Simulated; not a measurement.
# What ZnBr2 (model cell, started as rutile) distorts into, part 3 of 3

Aim: this structure of ZnBr2 (model cell, started as rutile) is to be tested for unstable modes, and one is followed downhill.

DFT PBEsol, scalar-relativistic, plane waves, PAW.

So far. Step 4 (The mode frozen in, largest atomic shift 0.14 Å): The run ends at a pressure of 0.06 GPa, with forces up to 0.036 eV/Å. Step 5 (Energy along the mode, all amplitudes (two of the runs …): The lowest of the steps tried is at 0.14 Å, 0.756 meV/atom below the parent; the bottom of the well need not coincide with a step. The relaxed cell has a, b, c = 3.693, 8.882, 9.436 Å (conventional setting).

The structure was built from a prototype and need not be the compound's stable phase.

**7. Modes of the new phase**

A relaxed structure may still be a saddle point, so its zone-centre modes are computed. The response to a homogeneous field gives the Born charges and the dielectric tensor, and its change with displacement the Raman tensors.

File input.yaml:

```yaml
crystal:
  lattice:
    - [6.4763028528, -0.1960227629, 0.0]
    - [-0.1960227629, 6.4763028528, 0.0]
    - [0.0, 0.0, 3.6930456961]
  atoms:
    - { symbol: Zn, position: [-0.00332838, 0.00332838, 0.0] }
    - { symbol: Zn, position: [0.4593629767, 0.5406370233, 0.5] }
    - { symbol: Br, position: [0.323292875, 0.3008463167, 0.0] }
    - { symbol: Br, position: [0.6991536833, 0.676707125, 0.0] }
    - { symbol: Br, position: [0.8257746589, 0.1742253411, 0.5] }
    - { symbol: Br, position: [0.1925055001, 0.8074944999, 0.5] }
kpoints:
  mp_grid: { grid: [4, 4, 6] }
hamiltonian:
  xc: pbesol
scf:
  occupations: { method: fixed }
output:
  eigenvalues: true
phonons:
  method: dfpt
  dielectric: true
  rigid_motions: translations
  raman: true
```

The run is started by

```
dft run input.yaml --threads 8 --pin off --max-ram 14336MiB --backend cpu --events-out ev --progress --plain --runs-dir out
```

Numbers of over 12 decimals in the logs are rounded to 6 here.

The log of the run:

```text
[...]
Crystal: 6 atoms, lattice volume = 154.754 Å³
Basis set: ecut = 420 eV, 3033 PW (Γ), exchange–correlation on 90×90×50 points (8 copies of the dense FFT grid, shifted against one another)
Bands: 32, of which v1, the nominal top of the filled ones, is band 26 counted from 1 (25 counted from 0)
Symmetry: 4 space group operations
k-points: 52 of 96 (irreducible under 1 space group operation, time reversal used)
[...]
SCF iter   1: F=—  HF=-17512.191368 eV  |F-HF|=—  |Δ(HF+E_count)|=         —  Δρ=3.39e-3  dr2=1.76e-2  ethr=1.77e-3  ⟨swp⟩=6.6  Hψ=7532  notcnv=0  defer=204
[...]
SCF iter  10: F=-17512.187250 eV  HF=-17512.187250 eV  |F-HF|=7.28e-11  |Δ(HF+E_count)|=   1.75e-9  Δρ=2.12e-7  dr2=7.90e-11  ethr=1.00e-12  ⟨swp⟩=14.7  Hψ=14282  notcnv=0
SCF 1 converged in 10 iterations: F = -17512.187250 eV  dr2 = 7.90e-11
[...]
NSCF: frozen V_eff on 2 k-points
[...]
Bands: 27, of which v1, the nominal top of the filled ones, is band 26 counted from 1 (25 counted from 0)
k-points: 60
[...]
Eigensolver: Dense (60 Hₖ)
SCF iter   1: F=—  HF=-17512.156761 eV  |F-HF|=—  |Δ(HF+E_count)|=         —  Δρ=2.14e-4  dr2=2.65e-5  ethr=1.00e-1
[...]
SCF iter   9: F=-17512.156779 eV  HF=-17512.156779 eV  |F-HF|=1.09e-11  |Δ(HF+E_count)|=  1.02e-10  Δρ=5.47e-8  dr2=1.13e-11  ethr=1.00e-12
SCF 1 converged in 9 iterations: F = -17512.156779 eV  dr2 = 1.13e-11
[...]
SCF converged after 10 iterations
Free energy (F): -17512.187250 eV
[...]
Internal energy: -17512.187250 eV  (E = F + TS)
E sigma→0 (E₀):  -17512.187250 eV
Fermi energy:    3.515010 eV
[...]
--- Band table (eV; the first three rows and the last of 52) ---
  k-point 0: bands = [... 22 lower, 3.1254, 3.2227, 3.2539, 3.5150, 5.4750, 8.1202, 9.0846, 9.2091, ... 2 higher]
  k-point 1: bands = [... 22 lower, 2.3064, 3.1586, 3.2066, 3.4201, 6.3345, 8.8258, 9.4386, 10.0610, ... 2 higher]
  k-point 2: bands = [... 22 lower, 1.7445, 2.9066, 2.9139, 3.0887, 6.6598, 8.2420, 9.8197, 10.7933, ... 2 higher]
  k-point 51: bands = [... 22 lower, 2.5970, 2.6333, 2.7294, 2.8275, 6.4150, 6.6094, 9.7667, 10.0065, ... 2 higher]
[...]
ASR residual: 1.866e-4 → 0.000e0 eV/Å²; symmetrization residual: 2.467e-5 eV/Å²
  ASR residual per site (eV/Å²): 4.40e-5 2.73e-5 8.94e-5 8.94e-5 1.87e-4 9.56e-5
[...]
ε∞ (high-frequency dielectric tensor):
        4.663310     0.171095     0.000000
        0.171095     4.663310     0.000000
        0.000000     0.000000     4.984057
[...]
Born effective charges Z* (e; rows j = field, columns β = displacement):
    site 0:
         2.56783    0.51493    0.00000
         0.51493    2.56783    0.00000
         0.00000    0.00000    2.83034
    site 1:
         2.33569   -0.15768    0.00000
        -0.15768    2.33569   -0.00000
         0.00000   -0.00000    2.86081
    site 2:
        -1.05240   -0.67948   -0.00000
        -0.73605   -1.51664   -0.00000
        -0.00000   -0.00000   -1.43871
    site 3:
        -1.51664   -0.73605   -0.00000
        -0.67948   -1.05240   -0.00000
        -0.00000   -0.00000   -1.43871
    site 4:
        -1.00753    0.30088   -0.00000
         0.30088   -1.00753    0.00000
        -0.00000    0.00000   -1.45698
    site 5:
        -1.32695    0.75739   -0.00000
         0.75739   -1.32695    0.00000
        -0.00000    0.00000   -1.35675
  Z* charge neutrality: 5.112e-3 e pre-enforcement
[...]
optical modes at Γ without the LO–TO term, one row a degenerate level:
      ω (cm⁻¹)  modes    IR ((D/Å)²/amu)  static Raman (Å⁴/amu)  depolarisation
        -48.38      1             5.3224                 0.8079           0.750
         15.48      1             0.3314                 0.3044           0.750
         50.82      1             0.0109                 0.0045           0.750
         74.03      1             0.0124                 1.1957           0.750
         77.34      1             0.7795                 6.4602           0.139
         78.41      1             0.0000                 1.7283           0.750
         83.89      1             0.3086                 5.1563           0.750
         88.00      1             0.1693                 2.5158           0.750
        107.35      1             1.3273                59.1741           0.035
        157.27      1             4.8377                 0.0681           0.750
        159.72      1             2.4460                52.2270           0.077
        178.16      1             2.8973                 2.4799           0.750
        185.44      1             1.7460                 0.8249           0.750
        188.02      1             0.2888                15.7416           0.015
        204.48      1             0.8192                58.4897           0.032
  optical modes at Γ + LO–TO along q̂ = [1.0000, 0.0000, 0.0000]:
      ω (cm⁻¹)  modes    IR ((D/Å)²/amu)  static Raman (Å⁴/amu)  depolarisation
         -6.18      1             0.2298                 0.0684           0.646
         49.26      1             4.1382                 0.7229           0.679
         50.82      1             0.0109                 0.0045           0.750
         74.08      1             0.0321                 1.2108           0.726
         78.41      1             0.0000                 1.7283           0.750
         83.49      1             0.1866                12.4216           0.108
         83.89      1             0.3086                 5.1563           0.750
         90.35      1             0.6393                10.6270           0.174
        118.23      1             0.8228                53.9935           0.015
        157.27      1             4.8377                 0.0681           0.750
        169.23      1             1.9437                48.3077           0.072
        178.16      1             2.8973                 2.4799           0.750
        187.60      1             0.5519                16.4592           0.019
        196.20      1             1.4761                15.4095           0.025
        214.34      1             3.2216                41.1715           0.090
  optical modes at Γ + LO–TO along q̂ = [0.0000, 1.0000, 0.0000]:
      ω (cm⁻¹)  modes    IR ((D/Å)²/amu)  static Raman (Å⁴/amu)  depolarisation
         -6.18      1             0.2298                 0.0684           0.646
         49.26      1             4.1382                 0.7229           0.679
         50.82      1             0.0109                 0.0045           0.750
         74.08      1             0.0321                 1.2108           0.726
         78.41      1             0.0000                 1.7283           0.750
         83.49      1             0.1866                12.4216           0.108
         83.89      1             0.3086                 5.1563           0.750
         90.35      1             0.6393                10.6270           0.174
        118.23      1             0.8228                53.9935           0.015
        157.27      1             4.8377                 0.0681           0.750
[...]
optical modes at Γ + LO–TO along q̂ = [0.0000, 0.0000, 1.0000]:
      ω (cm⁻¹)  modes    IR ((D/Å)²/amu)  static Raman (Å⁴/amu)  depolarisation
[...]
74.03      1             0.0124                 1.1957           0.750
         77.34      1             0.7795                 6.4602           0.139
         78.41      1             0.0000                 1.7283           0.750
         86.28      1             0.0693                 4.0901           0.750
         88.00      1             0.1693                 2.5158           0.750
        107.35      1             1.3273                59.1741           0.035
        159.72      1             2.4460                52.2270           0.077
        169.03      1             0.2117                 1.0842           0.750
        185.44      1             1.7460                 0.8249           0.750
        188.02      1             0.2888                15.7416           0.015
        204.48      1             0.8192                58.4897           0.032
        223.06      1             7.7708                 0.0244           0.750
```

It took 3.8 min on 8 threads of Intel Xeon 6975P-C (Granite Rapids), shared host; peak memory 3.4 GiB; 25 min of CPU time.

Numbers from this step:

* sum-rule residual before enforcement: 1.87e-4 eV/Å²
* miss of the charge sum rule: 0.005112 e
* estimated error of the dielectric tensor: 0.01833
* estimated error of the Born charges: 0.01501 e
* point group: mm2
* highest optical mode at the zone centre (no LO-TO term): 204.5 cm⁻¹
* lowest optical zone-centre mode: -48.38 cm⁻¹
* mean high-frequency dielectric constant: 4.770
* largest Born charge (third of the trace): 2.655 e
* top of the zone-centre spectrum with the field: 223.1 cm⁻¹

Without the LO-TO term. Patterns of degenerate modes are one choice out of their space. The modes at Γ (shares of kinetic energy by element, %) (negative means imaginary):

```
mode  frequency (cm⁻¹)  symmetry  Zn %  Br %
   1             -48.4        B2    74    26
   2               0.0  acoustic    29    71
   3               0.0  acoustic    29    71
   4               0.0  acoustic    29    71
   5              15.5        B2     4    96
   6              50.8        B1    47    53
   7              74.0        B2     6    94
   8              77.3        A1    26    74
   9              78.4        A2     0   100
  10              83.9        B1     5    95
  11              88.0        B2    17    83
  12             107.3        A1    65    35
  13             157.3        B1    62    38
  14             159.7        A1    16    84
  15             178.2        B1    58    42
  16             185.4        B2    70    30
  17             188.0        A1     4    96
  18             204.5        A1    60    40
```

Displacements in mode 1 (-48.4 cm⁻¹), the largest set to 1:
```
Zn1  1.00  1.00  0.00
Zn2  0.17  0.17  0.00
Br3 -0.05 -0.30  0.00
Br4 -0.30 -0.05  0.00
Br5 -0.21 -0.21  0.00
Br6 -0.40 -0.40  0.00
```

Displacements in mode 11 (88.0 cm⁻¹), the largest set to 1:
```
Zn1  0.38  0.38  0.00
Zn2 -0.62 -0.62  0.00
Br3 -0.90 -0.33  0.00
Br4 -0.33 -0.90  0.00
Br5  1.00  1.00  0.00
Br6  0.42  0.42  0.00
```

Optical modes at the zone centre, without and with the macroscopic field of the longitudinal modes; each column is sorted by frequency, so a row need not hold one and the same mode. Modes with and without the field, by row:

```
rank among optical modes  no field (cm⁻¹)  q along (1, 0, 0) (cm⁻¹)  q along (0, 0, 1) (cm⁻¹)
                       1            -48.4                      -6.2                     -48.4
                       2             15.5                      49.3                      15.5
                       3             50.8                      50.8                        51
                       4               74                      74.1                        74
                       5             77.3                      78.4                      77.3
                       6             78.4                      83.5                      78.4
                       7             83.9                      83.9                      86.3
                       8               88                      90.3                        88
                       9            107.3                     118.2                     107.3
                      10            157.3                     157.3                     159.7
                      11            159.7                     169.2                       169
                      12            178.2                     178.2                     185.4
                      13            185.4                     187.6                       188
                      14              188                     196.2                     204.5
                      15            204.5                     214.3                     223.1
```

Born charge (rows field, columns displacement) (e), principal values of the symmetric part by kind of site:

```
atom  atoms with these values    low  middle   high   mean
 Zn1                        1   2.05    2.83   3.08   2.66
 Zn2                        1   2.18    2.49   2.86   2.51
 Br3                        2  -2.03   -1.44  -0.54  -1.34
 Br5                        1  -1.46   -1.31  -0.71  -1.16
 Br6                        1  -2.08   -1.36  -0.57  -1.34
```

In full for Zn1:

```
2.57 0.51 0.00
0.51 2.57 0.00
0.00 0.00 2.83
```

High-frequency dielectric tensor:

```
4.66 0.17 0.00
0.17 4.66 0.00
0.00 0.00 4.98
```

Transverse modes; imaginary modes are left out. Lines of the infrared spectrum (strongest = 100):

```
position (cm⁻¹)  relative intensity
             16                 6.9
             51                 0.2
             74                 0.3
             77                  16
             78                 0.0
             84                 6.4
             88                 3.5
            107                  27
            157                 100
            160                  51
            178                  60
            185                  36
            188                 6.0
            204                  17
```

Activity x (w_L - w)^4 (n + 1)/w, 532 nm, 300 K; imaginary modes are left out; the tensors are static ones, while 532 nm light lies above the computed direct gap, where resonance would change the heights; modes without the macroscopic field alone. Raman lines, with heights relative to the strongest:

```
position (cm⁻¹)  relative intensity
             16                  20
             51                 0.0
             74                 4.0
             77                  20
             78                 5.2
             84                  14
             88                 6.1
            107                 100
            157                 0.1
            160                  44
            178                 1.7
            185                 0.5
            188                  10
            204                  33
```

Before it was imposed, the acoustic sum rule was missed by 1.9e-4 eV/Å² and the charge sum rule by 0.0051 e. Small misses are needed for a sound result but don't prove that mesh and cutoff are converged. The lowest optical mode is imaginary, 48.4i cm⁻¹, so the energy falls along it.

The log warns of the k mesh: “the force constants stand on the 4×4×6 k-mesh, whose period is 10.15 times the interband length at k = (0.0000, 0.0000, 0.0000), direct gap 1.960 eV, under 14: take them and everything formed from them as unconverged”.

**8. Outcome**

| Quantity | Value |
| --- | --- |
| unstable mode of the parent | q = (0, 0, 0), 46i cm⁻¹ |
| depth at the lowest point sampled | 0.756 meV/atom |
| largest atomic shift at that point | 0.14 Å |
| space group reached (within 0.01 Å) | Amm2 |
| energy gained over the parent (first relaxation, on the mesh of the frozen mode) | 4.39 meV/atom |
| volume per atom, phase reached | 25.8 Å³ |
| gap on the k-mesh, phase reached | 1.96 eV |
| lowest optical zone-centre mode, phase reached | -48.4 cm⁻¹ |
| highest optical mode at the zone centre (no LO-TO term), phase reached | 204 cm⁻¹ |

In words: Along this mode the structure falls into Amm2, 4.39 meV/atom below the parent. At the parent's cell the well is 0.756 meV/atom deep on the steps tried, with its lowest point at a shift of 0.14 Å. Relaxing atoms and cell changes the gain by +3.64 meV/atom against the lowest step (energies at zero smearing). Most of the total comes from this relaxation. The new phase still has an imaginary mode at the zone centre of its cell, so it is a saddle point on the way to a lower structure. How so shallow a well moves with the k mesh was not tested. Of the 6 patterns followed to their end from this parent, this one ends 21.7 meV/atom above the lowest, Pmn2_1. Each path keeps the symmetry of its pattern, so a lower phase may lie along a pattern not tried. With the field response the log warns that the k mesh is coarse for the force constants too, so the frequencies may not be converged. The q mesh is too sparse to interpolate, so only the solved wavevectors are given. The program warns that the interpolation holds no quadrupole term, so branches close to Γ can be off in this crystal. The starting cell was built on a prototype and not taken from a measurement, so the phase need not exist.

[Logs are printed without paths, hosts, clocks, repeated set-up lines and the standing remarks that a program may print on its own settings, such as how far it seeks lower states.]

[Hosts, paths, dates, database ids (printed as entryN), source tags and the programs' standing remarks are cut or masked in the printed files.]
